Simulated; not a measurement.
# Ag(111) with 4 layers of random Ag-Li, 2x2: scattering by chemical disorder, part 2 of 2

Aim: the residual resistivity of a random alloy, from Ag(111) with 4 layers of random Ag-Li, 2x2 and longer regions.

unnamed code; plane-wave DFT, PBE, PAW files; ballistic transport by layer matching (Landauer), zero bias; PAW set soft_1.

So far. Step 3 (With 8 alloy layers): Over the solved energies the transmission per spin lies between 2.21 and 2.24, out of 3.27 channels of the lead on average (up to 3.33).

## Step 4: With 12 alloy layers

In 12 layers a share of 0.75 of the sites is given to Li at random. A fresh draw is used; the growth of the resistance with length is what counts.

System of this step: Ag(111) with 12 layers of random Ag-Li, 2x2. The cell holds 72 atoms: 36 Ag and 36 Li. Cell: a = 5.779 Å, b = 5.779 Å, c = 42.465 Å, α = 90.0°, β = 90.0°, γ = 120.0°. It derives from Ag. Regions: lead, 24 atoms (24 Ag); scattering region, 48 atoms (36 Li and 12 Ag). The structure is stacked along c, and the current runs across the ab planes.

Contents of input.yaml:

```yaml
crystal:
  lattice:
    - [5.7787594586, 0.0, 0.0]
    - [-2.8893797293, 5.0045524935, 0.0]
    - [0.0, 0.0, 42.4650360593]
  atoms:
    - { symbol: Ag, position: [0.0, 0.0, 0.0277777778] }
    - { symbol: Ag, position: [0.0, 0.5, 0.0277777778] }
    - { symbol: Ag, position: [0.5, 0.0, 0.0277777778] }
    - { symbol: Ag, position: [0.5, 0.5, 0.0277777778] }
    - { symbol: Ag, position: [0.1666666667, 0.3333333333, 0.0833333333] }
    - { symbol: Ag, position: [0.1666666667, 0.8333333333, 0.0833333333] }
    - { symbol: Ag, position: [0.6666666667, 0.3333333333, 0.0833333333] }
    - { symbol: Ag, position: [0.6666666667, 0.8333333333, 0.0833333333] }
    - { symbol: Ag, position: [0.3333333333, 0.1666666667, 0.1388888889] }
    - { symbol: Ag, position: [0.3333333333, 0.6666666667, 0.1388888889] }
    - { symbol: Ag, position: [0.8333333333, 0.1666666667, 0.1388888889] }
    - { symbol: Ag, position: [0.8333333333, 0.6666666667, 0.1388888889] }
    - { symbol: Li, position: [0.0, 0.0, 0.1944444444] }
    - { symbol: Li, position: [0.0, 0.5, 0.1944444444] }
    - { symbol: Li, position: [0.5, 0.0, 0.1944444444] }
    - { symbol: Li, position: [0.5, 0.5, 0.1944444444] }
    - { symbol: Li, position: [0.1666666667, 0.3333333333, 0.25] }
    - { symbol: Li, position: [0.1666666667, 0.8333333333, 0.25] }
    - { symbol: Ag, position: [0.6666666667, 0.3333333333, 0.25] }
    - { symbol: Li, position: [0.6666666667, 0.8333333333, 0.25] }
    - { symbol: Li, position: [0.3333333333, 0.1666666667, 0.3055555556] }
    - { symbol: Li, position: [0.3333333333, 0.6666666667, 0.3055555556] }
    - { symbol: Li, position: [0.8333333333, 0.1666666667, 0.3055555556] }
    - { symbol: Li, position: [0.8333333333, 0.6666666667, 0.3055555556] }
    - { symbol: Li, position: [0.0, 0.0, 0.3611111111] }
    - { symbol: Ag, position: [0.0, 0.5, 0.3611111111] }
    - { symbol: Li, position: [0.5, 0.0, 0.3611111111] }
    - { symbol: Li, position: [0.5, 0.5, 0.3611111111] }
    - { symbol: Li, position: [0.1666666667, 0.3333333333, 0.4166666667] }
    - { symbol: Li, position: [0.1666666667, 0.8333333333, 0.4166666667] }
    - { symbol: Li, position: [0.6666666667, 0.3333333333, 0.4166666667] }
    - { symbol: Li, position: [0.6666666667, 0.8333333333, 0.4166666667] }
    - { symbol: Li, position: [0.3333333333, 0.1666666667, 0.4722222222] }
    - { symbol: Li, position: [0.3333333333, 0.6666666667, 0.4722222222] }
    - { symbol: Li, position: [0.8333333333, 0.1666666667, 0.4722222222] }
    - { symbol: Ag, position: [0.8333333333, 0.6666666667, 0.4722222222] }
    - { symbol: Ag, position: [0.0, 0.0, 0.5277777778] }
    - { symbol: Li, position: [0.0, 0.5, 0.5277777778] }
    - { symbol: Ag, position: [0.5, 0.0, 0.5277777778] }
    - { symbol: Ag, position: [0.5, 0.5, 0.5277777778] }
    - { symbol: Li, position: [0.1666666667, 0.3333333333, 0.5833333333] }
    - { symbol: Li, position: [0.1666666667, 0.8333333333, 0.5833333333] }
    - { symbol: Li, position: [0.6666666667, 0.3333333333, 0.5833333333] }
    - { symbol: Li, position: [0.6666666667, 0.8333333333, 0.5833333333] }
    - { symbol: Li, position: [0.3333333333, 0.1666666667, 0.6388888889] }
    - { symbol: Li, position: [0.3333333333, 0.6666666667, 0.6388888889] }
    - { symbol: Li, position: [0.8333333333, 0.1666666667, 0.6388888889] }
    - { symbol: Li, position: [0.8333333333, 0.6666666667, 0.6388888889] }
    - { symbol: Ag, position: [0.0, 0.0, 0.6944444444] }
    - { symbol: Ag, position: [0.0, 0.5, 0.6944444444] }
    - { symbol: Li, position: [0.5, 0.0, 0.6944444444] }
    - { symbol: Ag, position: [0.5, 0.5, 0.6944444444] }
    - { symbol: Li, position: [0.1666666667, 0.3333333333, 0.75] }
    - { symbol: Ag, position: [0.1666666667, 0.8333333333, 0.75] }
    - { symbol: Li, position: [0.6666666667, 0.3333333333, 0.75] }
    - { symbol: Li, position: [0.6666666667, 0.8333333333, 0.75] }
    - { symbol: Ag, position: [0.3333333333, 0.1666666667, 0.8055555556] }
    - { symbol: Li, position: [0.3333333333, 0.6666666667, 0.8055555556] }
    - { symbol: Ag, position: [0.8333333333, 0.1666666667, 0.8055555556] }
    - { symbol: Li, position: [0.8333333333, 0.6666666667, 0.8055555556] }
    - { symbol: Ag, position: [0.0, 0.0, 0.8611111111] }
    - { symbol: Ag, position: [0.0, 0.5, 0.8611111111] }
    - { symbol: Ag, position: [0.5, 0.0, 0.8611111111] }
    - { symbol: Ag, position: [0.5, 0.5, 0.8611111111] }
    - { symbol: Ag, position: [0.1666666667, 0.3333333333, 0.9166666667] }
    - { symbol: Ag, position: [0.1666666667, 0.8333333333, 0.9166666667] }
    - { symbol: Ag, position: [0.6666666667, 0.3333333333, 0.9166666667] }
    - { symbol: Ag, position: [0.6666666667, 0.8333333333, 0.9166666667] }
    - { symbol: Ag, position: [0.3333333333, 0.1666666667, 0.9722222222] }
    - { symbol: Ag, position: [0.3333333333, 0.6666666667, 0.9722222222] }
    - { symbol: Ag, position: [0.8333333333, 0.1666666667, 0.9722222222] }
    - { symbol: Ag, position: [0.8333333333, 0.6666666667, 0.9722222222] }
kpoints:
  mp_grid: { grid: [4, 4, 1] }
hamiltonian:
  xc: pbe
  pseudopotentials: { kind: paw, paw: { folder: soft_1 } }
scf:
  occupations: { method: fermi_dirac, width: 0.1 }
output:
  transmission: { leads: [[0, 4]], kmesh: [8, 8], e_range: [-0.05, 0.05], de: 0.05 }
  write_potential: true
  write_density: true
  volumetric_format: npy
```

Launch:

```bash
dft run input.yaml --threads 4 --pin off --max-ram 15360MiB --backend cpu --events-out ev --progress --plain --runs-dir out
```

Numbers of over 12 decimals in the logs are rounded to 6 here.

The program printed:

```text
[...]
Crystal: 72 atoms, lattice volume = 1228.093 Å³
Basis set: ecut = 420 eV, 24081 PW (Γ)
Bands: 476, of which v1, the nominal top of the filled ones, is band 396 counted from 1 (395 counted from 0)
Symmetry: 1 space group operations
[...]
k-points: 10 of 16 (time reversal used)
[...]
SCF iter   1: F=—  HF=-280686.309587 eV  |F-HF|=—  |Δ(HF+E_count)|=         —  Δρ=9.21e-2  dr2=2.32e3  ethr=3.10e-3  ⟨swp⟩=5.0  Hψ=15000  notcnv=0  defer=353
[...]
SCF iter  13: F=-280636.213971 eV  HF=-280636.213971 eV  |F-HF|=5.09e-8  |Δ(HF+E_count)|=   1.57e-8  Δρ=1.07e-6  dr2=6.08e-8  ethr=1.26e-11  ⟨swp⟩=10.8  Hψ=18098  notcnv=0
SCF 1 converged in 13 iterations: F = -280636.213971 eV  dr2 = 6.08e-8
[...]
transmission: 186 of 1802 steps passed
transmission: 363 of 1802 steps passed
[...]
transmission: 1802 of 1802 steps passed
SCF converged after 13 iterations
Free energy (F): -280636.213971 eV
[...]
Internal energy: -280635.237548 eV  (E = F + TS)
E sigma→0 (E₀):  -280635.725759 eV
Entropy (-TS):   -0.976424 eV (-13.561 meV/atom)
Fermi energy:    9.361113 eV
[...]
--- Band table (eV; the first three rows and the last of 10) ---
  k-point 0: bands = [... 392 lower, 9.4990, 9.6490, 9.6824, 9.7114, 9.7751, 9.7968, 9.8176, 9.9566, ... 76 higher]
  k-point 1: bands = [... 392 lower, 9.2144, 9.2468, 9.2770, 9.3215, 9.3435, 9.3686, 9.4086, 9.4862, ... 76 higher]
  k-point 2: bands = [... 392 lower, 9.0522, 9.0731, 9.0801, 9.1126, 9.3211, 9.3561, 9.3693, 9.3890, ... 76 higher]
  k-point 9: bands = [... 392 lower, 9.0222, 9.0464, 9.0594, 9.1233, 9.3134, 9.3530, 9.3738, 9.4015, ... 76 higher]
--- Transmission ---
  basis      : 253 plane waves across, 53 finite elements along
  points     : 34, standing for a mesh of 8 x 8
[...]
channels       : 3.234375e0 a spin
[...]
junction   : crystal 0 to crystal 0, 0.70 to 40.80 Å
    transmission   : 1.907507e0 a spin
[...]
```

Wall time 8.7 min (4 threads of Intel Xeon Platinum 8488C (Sapphire Rapids), shared host); peak memory 10 GiB.

Numbers from this step:

- free energy: -280636.2140 eV
- energy at zero smearing: -280635.7258 eV
- Fermi energy: 9.361 eV
- transmission per spin nearest the Fermi level: 1.908
- step of the lead's potential: 5.9 meV

Per spin. Table of transmission, zone mean by energy, zero at the Fermi level:

```
energy (eV)  transmission, zone mean
    -0.0500                     1.87
     0.0000                     1.91
     0.0500                     1.91
```

Over the solved energies the transmission per spin lies between 1.87 and 1.91, out of 3.27 channels of the lead on average (up to 3.33).

## Step 5: Resistance against length

This step: plane-wave DFT, PBE, PAW files; ballistic transport by layer matching (Landauer), zero bias; residual resistivity from the slope of the area resistance, atoms on the host's lattice; PAW set soft_1.

This step gave:

| Item | Value |
| --- | --- |
| resistivity | 25.78 µΩ cm |
| intercept | 0.08138 fΩ m² |
| scatter about the fit | 0.02154 fΩ m² |

Resistance, by row:

| run | length (Å) | T | channels N | RA (fΩ m²) |
| --- | --- | --- | --- | --- |
| n4 | 9.437 | 2.499 | 3.234 | 0.3399 |
| n8 | 18.87 | 2.221 | 3.266 | 0.5375 |
| n12 | 28.31 | 1.895 | 3.266 | 0.8264 |

Table of area resistance by length of the alloy:

| length of the alloy (Å) | area resistance (fΩ m²) |
| --- | --- |
| 9.44 | 0.340 |
| 18.87 | 0.537 |
| 28.31 | 0.826 |

The area resistance goes from 0.34 to 0.83 fΩ m² between 9.4 and 28.3 Å, a slope of 26 µΩ cm.

By hand from the end points: (0.8264 − 0.3399) fΩ m² / (28.31 − 9.44) Å = 26 µΩ cm, since 1 fΩ m² per Å is 1000 µΩ cm.

## Step 6: Summary of results

```
resistivity from the slope  : 25.8 µΩ cm
area resistance over 9.44 Å : 0.340 fΩ m²
area resistance over 18.9 Å : 0.537 fΩ m²
area resistance over 28.3 Å : 0.826 fΩ m²
```

**Reading.** The slope gives 26 µΩ cm. The points scatter by 0.022 fΩ m² about the line, with one random draw a length in a 2x2 cell, so the slope is a rough value. Read with a model of isotropic scattering on a spherical Fermi surface and the lead's 0.87×10¹⁵ S/m², this slope means a mean free path near 35 Å (a rough figure, since the alloy's own channel count differs); over these lengths the model's slope is 1.05 times its bulk resistivity, which would be 24 µΩ cm. The atoms sit on the host's lattice, so scattering by size misfit is left out. With 75 % of Li, whose own structure is another, this is a hypothetical phase.

[Logs are printed without paths, hosts, clocks, repeated set-up lines and the standing remarks that a program may print on its own settings, such as how far it seeks lower states.]

[Hosts, paths, dates, database ids (printed as entryN), source tags and the programs' standing remarks are cut or masked in the printed files.]
